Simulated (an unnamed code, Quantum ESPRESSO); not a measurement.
# honeycomb SbBi, 1 layer in an electric field, part 2 of 6

Aim: how honeycomb SbBi, 1 layer screens a field along its normal, and what the field does to its bands.

Quantum ESPRESSO 7.5; plane-wave DFT, PBE, GBRV ultrasoft pseudopotentials; geometry and cross-check by the unnamed code with PAW datasets.

So far: Set-up; Geometry from the unnamed code.

## 3. SCF with pw.x: no field

The zero-field run is the reference. tefield and dipfield are on already, so that all runs share k-points and boundary.

Level of this step: plane-wave DFT, PBE, GBRV ultrasoft pseudopotentials (Quantum ESPRESSO 7.5).

File f0.in:

```
&control
  prefix = 'f0'
  outdir = './out'
  pseudo_dir = './pseudo'
  calculation = 'scf'
  tprnfor = .true.
  tefield = .true.
  dipfield = .true.
/
&system
  ibrav = 0
  nat = 2
  ntyp = 2
  ecutwfc = 40
  ecutrho = 200
  occupations = 'smearing'
  smearing = 'fd'
  degauss = 0.004
  edir = 3
  emaxpos = 0.97
  eopreg = 0.04
  eamp = 0.0
/
&electrons
  conv_thr = 1e-09
  mixing_beta = 0.4
  electron_maxstep = 120
  mixing_mode = 'plain'
/
ATOMIC_SPECIES
  Bi  208.9804  bi_pbe_v1.uspp.F.UPF
  Sb  121.7600  sb_pbe_v1.4.uspp.F.UPF
CELL_PARAMETERS angstrom
  4.24584610211086 0.00000000000000 0.00000000000000
  -2.12292305105543 3.67701058498714 -0.00000000000000
  0.00000000000000 -0.00000000000000 18.69000000000000
ATOMIC_POSITIONS crystal
  Bi  0.666666666667 0.333333333333 0.455208835137
  Sb  0.333333333333 0.666666666667 0.544791164863
K_POINTS automatic
  6 6 1 0 0 0
```

The run is started by

```bash
> OMP_NUM_THREADS=1 mpirun -n 2 pw.x -nk 2 -in f0.in > f0.out
```

The program printed:

```text
Program PWSCF v.7.5 starts
[citation notice left out]

     Parallel version (MPI & OpenMP), running on       2 processor cores
     Number of MPI processes:                 2
     Threads/MPI process:                     1

     MPI processes distributed on     1 nodes
[...]
Current dimensions of program PWSCF are:
     Max number of different atomic species (ntypx) = 10
     Max number of k-points (npk) =  40000
     Max angular momentum in pseudopotentials (lmaxx) =  4
     Presently no symmetry can be used with electric field

     K-points division:     npool     =       2
     Subspace diagonalization in iterative solution of the eigenvalue problem:
     a serial algorithm will be used

     G-vector sticks info
     --------------------
     sticks:   dense  smooth     PW     G-vecs:    dense   smooth      PW
     Sum         889     703    223                93915    67217   11893

     Using Slab Decomposition

     bravais-lattice index     =            0
     lattice parameter (alat)  =       8.0235  a.u.
     unit-cell volume          =    1969.0876 (a.u.)^3
     number of atoms/cell      =            2
     number of atomic types    =            2
     number of electrons       =        30.00
     number of Kohn-Sham states=           19
     kinetic-energy cutoff     =      40.0000  Ry
     charge density cutoff     =     200.0000  Ry
     scf convergence threshold =      1.0E-09
     mixing beta               =       0.4000
     number of iterations used =            8  plain     mixing
     Exchange-correlation=  SLA  PW   PBX  PBC
                           (   1   4   3   4   0   0   0)

     celldm(1)=   8.023486  celldm(2)=   0.000000  celldm(3)=   0.000000
     celldm(4)=   0.000000  celldm(5)=   0.000000  celldm(6)=   0.000000

     crystal axes: (cart. coord. in units of alat)
               a(1) = (   1.000000   0.000000   0.000000 )
               a(2) = (  -0.500000   0.866025  -0.000000 )
               a(3) = (   0.000000  -0.000000   4.401949 )

     reciprocal axes: (cart. coord. in units 2 pi/alat)
               b(1) = (  1.000000  0.577350  0.000000 )
               b(2) = ( -0.000000  1.154701  0.000000 )
               b(3) = ( -0.000000  0.000000  0.227172 )

     PseudoPot. # 1 for Bi read from file:
     ./pseudo/bi_pbe_v1.uspp.F.UPF
     Pseudo is Ultrasoft + core correction, Zval = 15.0
     Generated by new atomic code, or converted to UPF format
     Using radial grid of  899 points,  6 beta functions with:
                l(1) =   0
                l(2) =   0
                l(3) =   1
                l(4) =   1
                l(5) =   2
                l(6) =   2
     Q(r) pseudized with  6 coefficients,  rinner =    1.000   1.000   1.000
                                                       1.000   1.000

     PseudoPot. # 2 for Sb read from file:
     ./pseudo/sb_pbe_v1.4.uspp.F.UPF
     Pseudo is Ultrasoft + core correction, Zval = 15.0
     Generated by new atomic code, or converted to UPF format
     Using radial grid of  891 points,  6 beta functions with:
                l(1) =   0
                l(2) =   0
                l(3) =   1
                l(4) =   1
                l(5) =   2
                l(6) =   2
     Q(r) pseudized with  8 coefficients,  rinner =    1.350   1.350   1.350
                                                       1.350   1.350

     atomic species   valence    mass     pseudopotential
     Bi               15.00   208.98040     Bi( 1.00)
     Sb               15.00   121.76000     Sb( 1.00)

     No symmetry found

   Cartesian axes

     site n.     atom                  positions (alat units)
         1        Bi     tau(   1) = (   0.5000000   0.2886751   2.0038063  )
         2        Sb     tau(   2) = (  -0.0000000   0.5773503   2.3981432  )

     number of k points=    20  Fermi-Dirac smearing, width (Ry)=  0.0040
                       cart. coord. in units 2pi/alat
        k(    1) = (   0.0000000   0.0000000   0.0000000), wk =   0.0555556
        k(    2) = (   0.0000000   0.1924501   0.0000000), wk =   0.1111111
        k(    3) = (   0.0000000   0.3849002   0.0000000), wk =   0.1111111
        k(    4) = (   0.0000000  -0.5773503   0.0000000), wk =   0.0555556
        k(    5) = (   0.1666667   0.0962250   0.0000000), wk =   0.1111111
        k(    6) = (   0.1666667   0.2886751   0.0000000), wk =   0.1111111
        k(    7) = (   0.1666667   0.4811252   0.0000000), wk =   0.1111111
        k(    8) = (   0.1666667  -0.4811252   0.0000000), wk =   0.1111111
        k(    9) = (   0.1666667  -0.2886751   0.0000000), wk =   0.1111111
        k(   10) = (   0.1666667  -0.0962250   0.0000000), wk =   0.1111111
[...]
k(   20) = (  -0.5000000  -0.8660254   0.0000000), wk =   0.0555556

     Dense  grid:    93915 G-vectors     FFT dimensions: (  40,  40, 160)

     Smooth grid:    67217 G-vectors     FFT dimensions: (  36,  36, 144)

     Check: negative core charge=   -0.000004

     Initial potential from superposition of free atoms

     starting charge      27.9999, renormalised to      30.0000

     negative rho (up, down):  4.852E-02 0.000E+00

     Adding external electric field

     Computed dipole along edir(3) :
        Dipole               -0.0000 Ry au,         -0.0001 Debye
        Dipole field         -0.0000 Ry au,

        Potential amp.        0.0000 Ry
        Total length         33.9062 bohr

     Starting wfcs are   18 randomized atomic wfcs +    1 random wfcs

     Self-consistent Calculation

     iteration #  1     ecut=    40.00 Ry     beta= 0.40
     Davidson diagonalization with overlap
     ethr =  1.00E-02,  avg # of iterations =  8.7

     negative rho (up, down):  4.456E-02 0.000E+00

     Adding external electric field

     Computed dipole along edir(3) :
        Dipole               -0.1169 Ry au,         -0.2971 Debye
        Dipole field         -0.0007 Ry au,

        Potential amp.        0.0506 Ry
        Total length         33.9062 bohr

     total energy              =    -369.98530717 Ry
     estimated scf accuracy    <       1.87722704 Ry

     iteration #  2     ecut=    40.00 Ry     beta= 0.40
[...]
negative rho (up, down):  4.492E-02 0.000E+00

[...]
Dipole               -0.1023 Ry au,         -0.2601 Debye
[...]
total energy              =    -370.17864568 Ry
     estimated scf accuracy    <       0.12638306 Ry

     iteration #  3     ecut=    40.00 Ry     beta= 0.40
[...]
negative rho (up, down):  4.569E-02 0.000E+00

[...]
Dipole               -0.0831 Ry au,         -0.2113 Debye
[...]
total energy              =    -370.20606232 Ry
     estimated scf accuracy    <       0.00648185 Ry

     iteration #  4     ecut=    40.00 Ry     beta= 0.40
[...]
negative rho (up, down):  4.597E-02 0.000E+00

[...]
Dipole               -0.1339 Ry au,         -0.3402 Debye
[...]
total energy              =    -370.20690982 Ry
     estimated scf accuracy    <       0.00170212 Ry

     iteration #  5     ecut=    40.00 Ry     beta= 0.40
[...]
negative rho (up, down):  4.642E-02 0.000E+00

[...]
Dipole               -0.0962 Ry au,         -0.2445 Debye
[...]
total energy              =    -370.20677539 Ry
     estimated scf accuracy    <       0.00356581 Ry

     iteration #  6     ecut=    40.00 Ry     beta= 0.40
[...]
negative rho (up, down):  4.647E-02 0.000E+00

[...]
Dipole               -0.0946 Ry au,         -0.2403 Debye
[...]
total energy              =    -370.20711906 Ry
     estimated scf accuracy    <       0.00005873 Ry

     iteration #  7     ecut=    40.00 Ry     beta= 0.40
[...]
negative rho (up, down):  4.650E-02 0.000E+00

[...]
Dipole               -0.0945 Ry au,         -0.2402 Debye
[...]
total energy              =    -370.20713407 Ry
     estimated scf accuracy    <       0.00000342 Ry

     iteration #  8     ecut=    40.00 Ry     beta= 0.40
[...]
negative rho (up, down):  4.654E-02 0.000E+00

[...]
Dipole               -0.0945 Ry au,         -0.2403 Debye
[...]
total energy              =    -370.20713457 Ry
     estimated scf accuracy    <       0.00000043 Ry

     iteration #  9     ecut=    40.00 Ry     beta= 0.40
[...]
negative rho (up, down):  4.655E-02 0.000E+00

[...]
Dipole               -0.0944 Ry au,         -0.2400 Debye
[...]
total energy              =    -370.20713468 Ry
     estimated scf accuracy    <       0.00000011 Ry

     iteration # 10     ecut=    40.00 Ry     beta= 0.40
[...]
negative rho (up, down):  4.655E-02 0.000E+00

[...]
Dipole               -0.0943 Ry au,         -0.2398 Debye
[...]
total energy              =    -370.20713468 Ry
     estimated scf accuracy    <       0.00000001 Ry

     iteration # 11     ecut=    40.00 Ry     beta= 0.40
[...]
negative rho (up, down):  4.655E-02 0.000E+00

[...]
Dipole               -0.0944 Ry au,         -0.2400 Debye
[...]
total energy              =    -370.20713469 Ry
     estimated scf accuracy    <          8.4E-09 Ry

     iteration # 12     ecut=    40.00 Ry     beta= 0.40
[...]
negative rho (up, down):  4.655E-02 0.000E+00

[...]
Dipole               -0.0944 Ry au,         -0.2399 Debye
[...]
End of self-consistent calculation

          k = 0.0000 0.0000 0.0000 (  8291 PWs)   bands (ev):

   -29.8085 -29.8085 -29.7733 -29.7733 -29.7583 -23.7124 -23.7124 -23.6759
   -23.6759 -23.6686 -13.2372  -8.5009  -1.9716  -1.3625  -1.3625  -0.4024
     1.3278   1.3279   2.4316

          k = 0.0000 0.1925 0.0000 (  8376 PWs)   bands (ev):

   -29.8084 -29.8071 -29.7737 -29.7734 -29.7575 -23.7147 -23.7079 -23.6792
   -23.6765 -23.6660 -12.9879  -8.5735  -3.0668  -1.9162  -1.8678   0.1443
     1.4716   1.7531   2.7762

          k = 0.0000 0.3849 0.0000 (  8418 PWs)   bands (ev):

   -29.8081 -29.8043 -29.7743 -29.7734 -29.7559 -23.7199 -23.6989 -23.6849
   -23.6773 -23.6601 -12.3269  -9.0334  -4.2166  -2.5539  -2.3181  -0.1915
     1.5597   2.0428   3.4951

          k = 0.0000-0.5774 0.0000 (  8438 PWs)   bands (ev):

   -29.8080 -29.8030 -29.7746 -29.7734 -29.7551 -23.7228 -23.6949 -23.6875
   -23.6774 -23.6570 -11.8058  -9.5600  -4.3260  -2.8624  -2.8208   0.1747
     1.0241   2.0426   3.6599

          k = 0.1667 0.0962 0.0000 (  8376 PWs)   bands (ev):

   -29.8084 -29.8071 -29.7737 -29.7734 -29.7575 -23.7147 -23.7079 -23.6792
   -23.6765 -23.6660 -12.9879  -8.5735  -3.0668  -1.9162  -1.8678   0.1443
     1.4716   1.7531   2.7762

          k = 0.1667 0.2887 0.0000 (  8404 PWs)   bands (ev):

   -29.8078 -29.8054 -29.7741 -29.7735 -29.7563 -23.7168 -23.7028 -23.6828
   -23.6778 -23.6617 -12.5257  -8.8466  -3.8174  -3.1104  -1.9708   0.6004
     1.2029   2.0495   3.3218

[...]
the Fermi energy is    -0.8668 ev

!    total energy              =    -370.20713470 Ry
     estimated scf accuracy    <          1.3E-10 Ry
     smearing contrib. (-TS)   =      -0.00000099 Ry
     internal energy E=F+TS    =    -370.20713371 Ry

     The total energy is F=E-TS. E is the sum of the following terms:
     one-electron contribution =    -946.60647067 Ry
     hartree contribution      =     478.90126957 Ry
     xc contribution           =    -108.59531054 Ry
     ewald contribution        =     206.09332106 Ry
     electric field correction =       0.00005687 Ry

     convergence has been achieved in  12 iterations

     negative rho (up, down):  4.655E-02 0.000E+00

     Forces acting on atoms (cartesian axes, Ry/au):

     atom    1 type  1   force =    -0.00000020    0.00000053   -0.00046543
     atom    2 type  2   force =     0.00000020   -0.00000053    0.00046543

     Total force =     0.000658     Total SCF correction =     0.000084
     SCF correction compared to forces is large: reduce conv_thr to get better values

[...]
=------------------------------------------------------------------------------=
   JOB DONE.
=------------------------------------------------------------------------------=
[key lines of the parts left out:]
Dipole field         -0.0006 Ry au,
```

This step gave:

- free energy: -5036.9247 eV
- Fermi energy: -0.8668 eV
- dipole along the normal: -0.04995 e·Å
- valence top, on the run's zero: -1.363 eV
- conduction bottom, on the run's zero: -0.4024 eV
- gap by band count: 0.9601 eV

The run needed 12 iterations to bring the estimated error under 1e-09 Ry; the largest force on any atom, held or free, is 0.01 eV/Å.

## 4. Electrostatic potential

plot_num = 11 writes the bare and Hartree potential. It leaves out exchange and correlation, which fade slowly, so it flattens close to the surface.

File f0.pot.in:

```
&inputpp
  prefix = 'f0'
  outdir = './out'
  filplot = 'f0.pot.dat'
  plot_num = 11
/
```

The run is started by

```bash
> OMP_NUM_THREADS=1 mpirun -n 2 pp.x -in f0.pot.in > f0.pot.out
```

Read from the output:

```
slope of the potential above                                          : 1.21e-4 eV/Å
upper vacuum line continued to the top atoms, over the valence top    : 4.812 eV
slope of the potential below                                          : -1.66e-4 eV/Å
lower vacuum line continued to the bottom atoms, over the valence top : 4.233 eV
vacuum level at the upper face over the valence top of the mesh       : 4.813 eV
vacuum level at the lower face over the valence top of the mesh       : 4.234 eV
```

The vacuum is flat to 0.2 meV/Å, so its level is well defined. Inside the slab the curve depends on the local part of the pseudopotentials; only the vacuum level has a meaning of its own.

[end of part 2 of 6]

[Logs are printed without paths, hosts, clocks, repeated set-up lines and the standing remarks that a program may print on its own settings, such as how far it seeks lower states.]

[Hosts, paths, dates, database ids (printed as entryN), source tags and the programs' standing remarks are cut or masked in the printed files.]

[Maps of the electrostatic potential energy from the unnamed code leave out the sawtooth potential of an applied field or a dipole correction, so their vacuum need not be flat; planar profiles and work functions include it.]
